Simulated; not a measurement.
# The 1T-HfTe2 bilayer (AA) between two gates, part 2 of 3

Aim: screening and gap of the neutral 1T-HfTe2 bilayer (AA) between oppositely charged gates.

Plane-wave DFT, PBE-D3(BJ), built-in PAW.

So far. Step 2 (Relaxing the slab): The lattice constant a goes from 3.970 to 3.896 Å.

### Step 3. Gated layer, displacement field 0, start network

The slab is cut off from its images along the normal. Two sheets of opposite charge stand for the gates, so the stack stays neutral in a displacement field; barriers ahead of the sheets keep electrons from leaking to them. The uncharged case sets the zero.

The cell differs from the one that the last finished run ended in (c 52.786 → 51.117 Å).

input.yaml reads:

```yaml
crystal:
  lattice:
    - [3.8957280908, 0.0, 0.0]
    - [-1.9478640454, 3.3737994929, 0.0]
    - [0.0, 0.0, 51.1165829588]
  atoms:
    - { symbol: Te, position: [0.6666666667, 0.3333333333, 0.4000658654] }
    - { symbol: Hf, position: [0.0, 0.0, 0.435299501] }
    - { symbol: Te, position: [0.3333333333, 0.6666666667, 0.4703000671] }
    - { symbol: Te, position: [0.6666666667, 0.3333333333, 0.5296999329] }
    - { symbol: Hf, position: [0.0, 0.0, 0.564700499] }
    - { symbol: Te, position: [0.3333333333, 0.6666666667, 0.5999341346] }
  periodic: [true, true, false]
  symmetry: { detect: true }
kpoints:
  mp_grid: { grid: [24, 24, 1] }
  band_path:
    path: [[0, 0, 0], [0.5, 0, 0], [0.33333333, 0.33333333, 0], [0, 0, 0]]
    npoints: 16
hamiltonian:
  xc: pbe
  dispersion: d3bj
scf:
  occupations: { method: fermi_dirac, width: 0.02585 }
  convergence: { dr2_threshold: 1.0e-10 }
output:
  forces: true
  eigenvalues: true
  dos: { projected: true, e_range: [-3, 3], de: 0.01 }
  write_potential: true
  write_density: true
  volumetric_format: npy
  elf: true
external_charges:
  - { charge: 0, barrier: 10, axis: 3, height: 34.167, sigma: 0.25 }
  - { charge: 0, barrier: 10, axis: 3, height: 16.95, sigma: 0.25 }
```

On the command line:

```
$ dft run input.yaml --threads 4 --pin off --max-ram 16384MiB --backend cpu --events-out ev --progress --plain --runs-dir out
```

Numbers of over 12 decimals in the logs are rounded to 6 here.

Log:

```text
[...]
Crystal: 6 atoms, lattice volume = 671.846 Å³
Basis set: ecut = 420 eV, 13311 PW (Γ), exchange–correlation on 54×54×720 points (8 copies of the dense FFT grid, shifted against one another)
Bands: 70, of which v1, the nominal top of the filled ones, is band 58 counted from 1 (57 counted from 0)
Symmetry: 6 space group operations
k-points: 61 of 576 (time reversal used)
[...]
SCF iter   1: F=—  HF=-59369.648393 eV  |F-HF|=—  |Δ(HF+E_count)|=         —  Δρ=8.22e-4  dr2=1.41e-2  ethr=1.77e-3  ⟨swp⟩=14.6  Hψ=26803  notcnv=0  defer=84
[...]
SCF iter  10: F=-59369.647202 eV  HF=-59369.647202 eV  |F-HF|=1.75e-9  |Δ(HF+E_count)|=   5.40e-9  Δρ=8.11e-8  dr2=6.19e-11  ethr=1.00e-12  ⟨swp⟩=25.8  Hψ=39796  notcnv=0
SCF 1 converged in 10 iterations: F = -59369.647202 eV  dr2 = 6.19e-11
[...]
NSCF: frozen V_eff on 49 k-points
WARN: The output density's exchange-correlation potential varies sharply where the density is thin. Do not read a vacuum level from v_tot or v_xc, or from such a field of the output density. On a cell that repeats whose density bears no net charge and no dipole along the vacuum's axis use v_es (v_loc + v_h of the components); under efield.dipole_correction with no amplitude use v_es + v_field, which holds any externa [...]
SCF converged after 10 iterations
Free energy (F): -59369.647202 eV
[...]
Internal energy: -59369.642947 eV  (E = F + TS)
E sigma→0 (E₀):  -59369.645075 eV
Entropy (-TS):   -0.004256 eV (-0.709 meV/atom)
Fermi energy:    -4.653643 eV
[...]
--- Forces (eV/Å), atoms and charges each counted from 1 ---
  atom   1  Te     0.00000000    -0.00000000     0.02081795
  atom   2  Hf    -0.00000000     0.00000000    -0.00003128
  atom   3  Te    -0.00000000     0.00000000    -0.00637458
  atom   4  Te     0.00000000    -0.00000000     0.00637555
  atom   5  Hf     0.00000000    -0.00000000     0.00003043
  atom   6  Te    -0.00000000     0.00000000    -0.02080186
  external charge   1     0.00000000     0.00000000     0.01370946
  external charge   2     0.00000000     0.00000000    -0.01372567
  max |Σ_I F_I| component, the external charges' with the atoms': 9.86e-9 eV/Å
--- Band table (eV; the first three rows and the last of 61) ---
  k-point 0: bands = [... 54 lower, -4.3059, -4.3059, -4.1387, -4.1387, -3.8384, -3.6823, -3.6823, -3.6670, ... 8 higher]
  k-point 1: bands = [... 54 lower, -4.5973, -4.4469, -4.4434, -4.2855, -3.8017, -3.6348, -3.5506, -3.5240, ... 8 higher]
  k-point 2: bands = [... 54 lower, -5.0966, -4.9756, -4.6994, -4.5418, -3.8338, -3.6660, -3.3227, -3.2992, ... 8 higher]
  k-point 60: bands = [... 54 lower, -7.0602, -7.0602, -6.7890, -6.7890, -3.0054, -2.9411, -2.7916, -2.7916, ... 8 higher]
```

Run time: 3 min. Hardware: 4 threads of Arm Neoverse V1, shared host; peak memory 2.9 GiB; 12 min of CPU time.

Numbers from this step:

| Property | Result |
| --- | --- |
| energy at zero smearing | -59369.6451 eV |
| potential beyond the upper barrier and gate, less the barrier, from the Fermi level | 4.654 eV |

Running mean over a fixed 2.7 Å (it still follows the layers) of the planar mean; beyond a gate it holds the 10 eV model barrier. Electron's electrostatic potential energy less the Fermi level against z:

```csv
z (Å),electron's electrostatic potential energy less the Fermi level (eV)
4,14.7
6,14.7
8,14.7
10,14.7
12,14.7
14,14.7
16,13.2
18,5.51
20,0.0848
22,-5.88
24,-1.86
26,0.675
28,-4.69
30,-3.96
32,2.34
34,9.01
36,14.6
38,14.7
40,14.7
42,14.7
44,14.7
46,14.7
```

The density of states has structure finer than the step of the table below, so its rows give means over 0.2 eV, whole bins alone (the curve runs from -3 to 1.99 eV). Peaks (eV: height): -2.70: 12.3, -2.61: 13.2, -2.50: 9.18, -2.25: 12.5, -2.07: 11.3, -1.98: 13.6, -1.92: 12.1.

The density of states by energy, zero at the Fermi level; means over each step:

```csv
energy (eV),density of states (states/eV a cell)
-2.8,5.35
-2.6,10.2
-2.4,7.46
-2.2,9.01
-2.0,10.6
-1.8,5.90
-1.6,5.98
-1.4,5.67
-1.2,4.02
-1.0,3.40
-0.8,2.87
-0.6,1.81
-0.4,1.02
-0.2,0.831
0.0,1.73
0.2,2.28
0.4,2.39
0.6,2.82
0.8,4.16
1.0,3.65
1.2,2.27
1.4,2.77
1.6,4.84
1.8,3.96
```

Projected DOS per atom over height of the atomic layer and energy from the Fermi level. Layers: Te Hf Te Te Hf Te from below.

Values in states/eV, 22 rows by 6 columns, each cell a mean:
```
0.30 1.45 0.28 0.28 1.45 0.30
0.32 1.44 0.31 0.31 1.44 0.32
0.24 1.14 0.22 0.22 1.14 0.24
0.14 0.84 0.13 0.13 0.84 0.14
0.17 1.43 0.19 0.19 1.43 0.17
0.22 1.51 0.19 0.19 1.51 0.22
0.16 0.94 0.16 0.16 0.94 0.16
0.17 0.78 0.17 0.17 0.78 0.17
0.18 0.63 0.17 0.17 0.63 0.18
0.14 0.21 0.12 0.12 0.21 0.14
0.19 0.13 0.16 0.16 0.13 0.19
0.42 0.20 0.35 0.35 0.20 0.42
0.61 0.27 0.59 0.59 0.27 0.61
0.75 0.31 0.68 0.68 0.31 0.75
1.01 0.37 0.92 0.92 0.37 1.01
1.32 0.49 1.20 1.20 0.49 1.32
1.11 0.62 1.02 1.02 0.62 1.11
1.76 1.73 1.65 1.65 1.73 1.76
1.54 1.27 1.52 1.52 1.27 1.54
1.45 1.10 1.18 1.18 1.10 1.45
1.60 1.32 1.60 1.60 1.32 1.60
0.63 0.52 0.94 0.94 0.52 0.63
```
Columns: height of the atomic layer (Å) from 20.4 to 30.7 (not evenly spaced); rows upwards: energy from the Fermi level (eV) from -2.98 to 1.97.

The electronic bands at the labelled points (eV, zero at the Fermi level):

```csv
point,band 55,band 56,band 57,band 58,band 59,band 60,band 61,band 62
Γ,0.35,0.35,0.52,0.52,0.82,0.97,0.97,0.99
halfway,-1.52,-0.90,-0.90,-0.71,0.30,0.43,1.89,2.10
M,-2.12,-1.53,-1.14,-0.87,-0.17,-0.02,2.62,2.62
halfway,-2.42,-2.13,-2.08,-1.75,0.74,1.05,2.41,2.49
K,-2.41,-2.41,-2.14,-2.14,1.65,1.71,1.86,1.86
halfway,-1.78,-1.76,-1.33,-0.99,0.93,1.09,1.46,1.68
Γ,0.35,0.35,0.52,0.52,0.82,0.97,0.97,0.99
```

Electrostatic potential energy in the ca plane at fractional y = 0.000, with atoms of Hf within 0.2 Å of it. With pseudopotentials it is smooth inside the atoms' cores, unlike the true potential.

Ten even steps from '0' (-44 eV) to '9' (10 eV), each cell a mean:
```
99999999999888888887764000026777888887775100
99999999999888888877776310246777788777776410
99999999999888888777776655567777777777776654
99999999999888887776667777777666777776667776
99999999999888887766567777776656777776567777
99999999999888887776667777776666777776667777
99999999999888887777777666667777777777677666
99999999999888888777776532456777778777776532
99999999999888888877775100036777788877775200
99999999999888888887764000015777888887764100
```
Columns run along c (16.0 Å, from fractional 0.26 to 0.57 of the cell; values clipped at the 3rd and 97th percentile), rows up along a (3.9 Å). Atoms in or near the plane, at fractional coordinates: Hf at (0.44, 0.00), Hf at (0.56, 0.00).

ELF in the ca plane at fractional y = 0.000, with atoms of Hf within 0.2 Å of it. It is the smooth field of the valence electrons, not physical close to the nuclei.

Values, 6 rows by 16 columns, each cell a mean:
```
0.00 0.00 0.00 0.00 0.00 0.01 0.10 0.20 0.49 0.72 0.19 0.15 0.02 0.15 0.19 0.72
0.00 0.00 0.00 0.00 0.01 0.11 0.43 0.58 0.29 0.24 0.51 0.47 0.11 0.47 0.51 0.24
0.00 0.00 0.00 0.00 0.03 0.31 0.67 0.60 0.50 0.35 0.62 0.60 0.21 0.60 0.62 0.35
0.00 0.00 0.00 0.00 0.02 0.26 0.63 0.62 0.44 0.28 0.63 0.59 0.19 0.59 0.63 0.28
0.00 0.00 0.00 0.00 0.00 0.06 0.31 0.48 0.31 0.37 0.40 0.37 0.07 0.37 0.40 0.37
0.00 0.00 0.00 0.00 0.00 0.01 0.06 0.14 0.54 0.77 0.15 0.10 0.02 0.10 0.15 0.77
```
Columns run along c (16.0 Å, from fractional 0.26 to 0.57 of the cell), rows up along a (3.9 Å). Atoms in or near the plane, at fractional coordinates: Hf at (0.44, 0.00), Hf at (0.56, 0.00).

Valence density in the ca plane at fractional y = 0.000, with atoms of Hf within 0.2 Å of it. It is the smooth field of the valence electrons, not physical close to the nuclei.

Ten steps, logarithmic in the rise over the least value, from '0' (0 e/Å³) to '9' (31 e/Å³), each cell a mean:
```
00000000000000000000002689741000000000001589
00000000000000000000001356421000000000001256
00000000000000000000111111111110000000111112
00000000000000000001111100011111000001111100
00000000000000000011111000011111000011111100
00000000000000000011111000011111000011111100
00000000000000000001111111111111000001111111
00000000000000000000011233211100000000011133
00000000000000000000001477631000000000001468
00000000000000000000002699841000000000002589
```
Columns run along c (16.0 Å, from fractional 0.26 to 0.57 of the cell), rows up along a (3.9 Å). Atoms in or near the plane, at fractional coordinates: Hf at (0.44, 0.00), Hf at (0.56, 0.00).

There is no gap.

### Step 4. Gated layer, displacement field 0.905 V/nm

Changes to input.yaml since step 3:

```diff
@@ -28,3 +28,2 @@
   eigenvalues: true
-  dos: { projected: true, e_range: [-3, 3], de: 0.01 }
   write_potential: true
@@ -32,5 +31,6 @@
   volumetric_format: npy
-  elf: true
 external_charges:
   - { charge: 0, barrier: 10, axis: 3, height: 34.167, sigma: 0.25 }
+  - { charge: -0.006572, axis: 3, height: 35.667, sigma: 0.5 }
   - { charge: 0, barrier: 10, axis: 3, height: 16.95, sigma: 0.25 }
+  - { charge: 0.006572, axis: 3, height: 15.45, sigma: 0.5 }
```

Log:

```text
[...]
Crystal: 6 atoms, lattice volume = 671.846 Å³
Basis set: ecut = 420 eV, 13311 PW (Γ), exchange–correlation on 54×54×720 points (8 copies of the dense FFT grid, shifted against one another)
Bands: 70, of which v1, the nominal top of the filled ones, is band 58 counted from 1 (57 counted from 0)
Symmetry: 6 space group operations
k-points: 61 of 576 (time reversal used)
[...]
SCF iter  12: F=-59369.645095 eV  HF=-59369.645095 eV  |F-HF|=1.49e-9  |Δ(HF+E_count)|=   4.78e-9  Δρ=4.77e-8  dr2=1.93e-11  ethr=1.00e-12  ⟨swp⟩=24.2  Hψ=40489  notcnv=0
SCF 1 converged in 12 iterations: F = -59369.645095 eV  dr2 = 1.93e-11
[...]
SCF converged after 12 iterations
Free energy (F): -59369.645095 eV
[...]
Internal energy: -59369.640839 eV  (E = F + TS)
E sigma→0 (E₀):  -59369.642967 eV
Entropy (-TS):   -0.004256 eV (-0.709 meV/atom)
Fermi energy:    -4.654220 eV
[...]
--- Forces (eV/Å), atoms and charges each counted from 1 ---
  atom   1  Te     0.00000000    -0.00000000     0.01650171
  atom   2  Hf    -0.00000000     0.00000000     0.00998005
  atom   3  Te    -0.00000000     0.00000000    -0.01163071
  atom   4  Te     0.00000000    -0.00000000     0.00112108
  atom   5  Hf     0.00000000    -0.00000000     0.01011778
  atom   6  Te    -0.00000000     0.00000000    -0.02466204
  external charge   1     0.00000000     0.00000000     0.01302417
  external charge   2     0.00000000     0.00000000    -0.00029762
  external charge   3     0.00000000     0.00000000    -0.01445156
  external charge   4     0.00000000     0.00000000     0.00029696
  max |Σ_I F_I| component, the external charges' with the atoms': 1.77e-7 eV/Å
--- Band table (eV; the first three rows and the last of 61) ---
  k-point 0: bands = [... 54 lower, -4.3066, -4.3066, -4.1389, -4.1389, -3.8389, -3.6839, -3.6839, -3.6664, ... 8 higher]
  k-point 1: bands = [... 54 lower, -4.5980, -4.4471, -4.4441, -4.2857, -3.8023, -3.6353, -3.5516, -3.5245, ... 8 higher]
  k-point 2: bands = [... 54 lower, -5.0973, -4.9758, -4.7001, -4.5420, -3.8344, -3.6664, -3.3232, -3.3003, ... 8 higher]
  k-point 60: bands = [... 54 lower, -7.0666, -7.0554, -6.7965, -6.7819, -3.0062, -2.9413, -2.7943, -2.7901, ... 8 higher]
```

It took 3.3 min on 4 threads; peak memory 2.5 GiB.

This step gave:

| Property | Result |
| --- | --- |
| energy at zero smearing | -59369.6430 eV |
| potential beyond the upper barrier and gate, less the barrier, from the Fermi level | 5.000 eV |

The electronic bands at the labelled points (eV, zero at the Fermi level):

```csv
point,band 55,band 56,band 57,band 58,band 59,band 60,band 61,band 62
Γ,0.35,0.35,0.52,0.52,0.82,0.97,0.97,0.99
halfway,-1.52,-0.90,-0.90,-0.71,0.30,0.43,1.89,2.10
M,-2.12,-1.53,-1.14,-0.87,-0.17,-0.02,2.61,2.62
halfway,-2.42,-2.13,-2.08,-1.75,0.74,1.05,2.41,2.48
K,-2.41,-2.40,-2.14,-2.13,1.65,1.71,1.86,1.86
halfway,-1.78,-1.75,-1.33,-0.99,0.93,1.09,1.46,1.68
Γ,0.35,0.35,0.52,0.52,0.82,0.97,0.97,0.99
```

There is no gap.

Of the bands kept, 6 cross the Fermi level on this path.

### Step 5. Gated layer, displacement field 1.81 V/nm

Changes to input.yaml since step 4:

```diff
@@ -33,4 +33,4 @@
   - { charge: 0, barrier: 10, axis: 3, height: 34.167, sigma: 0.25 }
-  - { charge: -0.006572, axis: 3, height: 35.667, sigma: 0.5 }
+  - { charge: -0.013143, axis: 3, height: 35.667, sigma: 0.5 }
   - { charge: 0, barrier: 10, axis: 3, height: 16.95, sigma: 0.25 }
-  - { charge: 0.006572, axis: 3, height: 15.45, sigma: 0.5 }
+  - { charge: 0.013143, axis: 3, height: 15.45, sigma: 0.5 }
```

Log:

```text
[...]
Crystal: 6 atoms, lattice volume = 671.846 Å³
Basis set: ecut = 420 eV, 13311 PW (Γ), exchange–correlation on 54×54×720 points (8 copies of the dense FFT grid, shifted against one another)
Bands: 70, of which v1, the nominal top of the filled ones, is band 58 counted from 1 (57 counted from 0)
Symmetry: 6 space group operations
k-points: 61 of 576 (time reversal used)
[...]
--- Band table (eV; the first three rows and the last of 61) ---
  k-point 0: bands = [... 54 lower, -4.3087, -4.3087, -4.1395, -4.1395, -3.8405, -3.6878, -3.6878, -3.6652, ... 8 higher]
  k-point 1: bands = [... 54 lower, -4.6001, -4.4477, -4.4461, -4.2864, -3.8039, -3.6368, -3.5546, -3.5258, ... 8 higher]
  k-point 2: bands = [... 54 lower, -5.0995, -4.9764, -4.7021, -4.5428, -3.8361, -3.6674, -3.3249, -3.3034, ... 8 higher]
  k-point 60: bands = [... 54 lower, -7.0744, -7.0520, -6.8043, -6.7751, -3.0085, -2.9418, -2.7982, -2.7896, ... 8 higher]
[key lines of the parts left out:]
SCF converged after 12 iterations
Free energy (F): -59369.638775 eV
Fermi energy:    -4.655900 eV
```

Wall time 3.3 min (4 threads); peak memory 2.5 GiB; 13 min of CPU time.

There is no gap.

### Step 6. Gated layer, displacement field 2.71 V/nm

Changes to input.yaml since step 5:

```diff
@@ -33,4 +33,4 @@
   - { charge: 0, barrier: 10, axis: 3, height: 34.167, sigma: 0.25 }
-  - { charge: -0.013143, axis: 3, height: 35.667, sigma: 0.5 }
+  - { charge: -0.019715, axis: 3, height: 35.667, sigma: 0.5 }
   - { charge: 0, barrier: 10, axis: 3, height: 16.95, sigma: 0.25 }
-  - { charge: 0.013143, axis: 3, height: 15.45, sigma: 0.5 }
+  - { charge: 0.019715, axis: 3, height: 15.45, sigma: 0.5 }
```

Log:

```text
[...]
Crystal: 6 atoms, lattice volume = 671.846 Å³
Basis set: ecut = 420 eV, 13311 PW (Γ), exchange–correlation on 54×54×720 points (8 copies of the dense FFT grid, shifted against one another)
Bands: 70, of which v1, the nominal top of the filled ones, is band 58 counted from 1 (57 counted from 0)
Symmetry: 6 space group operations
k-points: 61 of 576 (time reversal used)
[...]
--- Band table (eV; the first three rows and the last of 61) ---
  k-point 0: bands = [... 54 lower, -4.3121, -4.3121, -4.1406, -4.1406, -3.8431, -3.6934, -3.6934, -3.6641, ... 8 higher]
  k-point 1: bands = [... 54 lower, -4.6036, -4.4495, -4.4488, -4.2875, -3.8067, -3.6392, -3.5594, -3.5279, ... 8 higher]
  k-point 2: bands = [... 54 lower, -5.1030, -4.9772, -4.7055, -4.5440, -3.8390, -3.6692, -3.3278, -3.3082, ... 8 higher]
  k-point 60: bands = [... 54 lower, -7.0836, -7.0501, -6.8124, -6.7687, -3.0123, -2.9426, -2.8031, -2.7904, ... 8 higher]
[key lines of the parts left out:]
SCF converged after 13 iterations
Free energy (F): -59369.628240 eV
Fermi energy:    -4.658690 eV
```

Run time: 3.6 min. Hardware: 4 threads; peak memory 2.5 GiB.

There is no gap.

### Step 7. Gated layer, displacement field 3.62 V/nm

Changes to input.yaml since step 6:

```diff
@@ -28,2 +28,3 @@
   eigenvalues: true
+  dos: { projected: true, e_range: [-3, 3], de: 0.01 }
   write_potential: true
@@ -31,6 +32,7 @@
   volumetric_format: npy
+  elf: true
 external_charges:
   - { charge: 0, barrier: 10, axis: 3, height: 34.167, sigma: 0.25 }
-  - { charge: -0.019715, axis: 3, height: 35.667, sigma: 0.5 }
+  - { charge: -0.026287, axis: 3, height: 35.667, sigma: 0.5 }
   - { charge: 0, barrier: 10, axis: 3, height: 16.95, sigma: 0.25 }
-  - { charge: 0.019715, axis: 3, height: 15.45, sigma: 0.5 }
+  - { charge: 0.026287, axis: 3, height: 15.45, sigma: 0.5 }
```

Log:

```text
[...]
Crystal: 6 atoms, lattice volume = 671.846 Å³
Basis set: ecut = 420 eV, 13311 PW (Γ), exchange–correlation on 54×54×720 points (8 copies of the dense FFT grid, shifted against one another)
Bands: 70, of which v1, the nominal top of the filled ones, is band 58 counted from 1 (57 counted from 0)
Symmetry: 6 space group operations
k-points: 61 of 576 (time reversal used)
[...]
--- Band table (eV; the first three rows and the last of 61) ---
  k-point 0: bands = [... 54 lower, -4.3170, -4.3170, -4.1421, -4.1421, -3.8468, -3.7003, -3.7003, -3.6636, ... 8 higher]
  k-point 1: bands = [... 54 lower, -4.6084, -4.4543, -4.4503, -4.2891, -3.8106, -3.6426, -3.5656, -3.5308, ... 8 higher]
  k-point 2: bands = [... 54 lower, -5.1079, -4.9785, -4.7101, -4.5456, -3.8431, -3.6716, -3.3317, -3.3146, ... 8 higher]
  k-point 60: bands = [... 54 lower, -7.0944, -7.0495, -6.8209, -6.7627, -3.0174, -2.9438, -2.8092, -2.7922, ... 8 higher]
[key lines of the parts left out:]
SCF converged after 12 iterations
Free energy (F): -59369.613492 eV
Fermi energy:    -4.662581 eV
```

Elapsed: 3.4 min, on 4 threads; peak memory 2.9 GiB; 14 min of CPU time.

Running mean over a fixed 2.7 Å (it still follows the layers) of the planar mean; beyond a gate it holds the 10 eV model barrier. Table of electron's electrostatic potential energy less the Fermi level by z:

z (Å), electron's electrostatic potential energy less the Fermi level (eV) and a bar from the least value:
```
        4       13.3 ##########################
        5       13.3 ##########################
        6       13.3 ##########################
        7       13.3 ##########################
        8       13.3 ##########################
        9       13.3 ##########################
       10       13.3 ##########################
       11       13.3 ##########################
       12       13.3 ##########################
       13       13.3 ##########################
       14       13.3 ##########################
       15       13.3 ##########################
       16       12.0 #########################
       17        8.6 ####################
       18        5.0 ###############
       19        2.3 ###########
       20        0.0 ########
       21       -3.7 ###
       22       -5.9 
       23       -4.9 #
       24       -1.9 ######
       25        0.7 #########
       26        0.7 #########
       27       -1.4 ######
       28       -4.7 ##
       29       -6.0 
       30       -3.9 ###
       31       -0.2 ########
       32        2.5 ############
       33        5.5 ################
       34        9.8 ######################
       35       13.8 ###########################
       36       15.9 ##############################
       37       16.0 ##############################
       38       16.0 ##############################
       39       16.0 ##############################
       40       16.0 ##############################
       41       16.0 ##############################
       42       16.0 ##############################
       43       16.0 ##############################
       44       16.0 ##############################
       45       16.0 ##############################
       46       16.0 ##############################
       47       16.0 ##############################
```

There is no gap.

(Part 2 of 3 ends here.)

[Logs are printed without paths, hosts, clocks, repeated set-up lines and the standing remarks that a program may print on its own settings, such as how far it seeks lower states.]

[Hosts, paths, dates, database ids (printed as entryN), source tags and the programs' standing remarks are cut or masked in the printed files.]

[Maps of the electrostatic potential energy from the program leave out the sawtooth potential of an applied field or a dipole correction, so their vacuum need not be flat; planar profiles and work functions include it.]

[The density of states shown here was stored with 400 of the rows of the run's finer table, so its peaks can read low, often by over a quarter, or be missed, and its means over a window can be off by a tenth or more.]
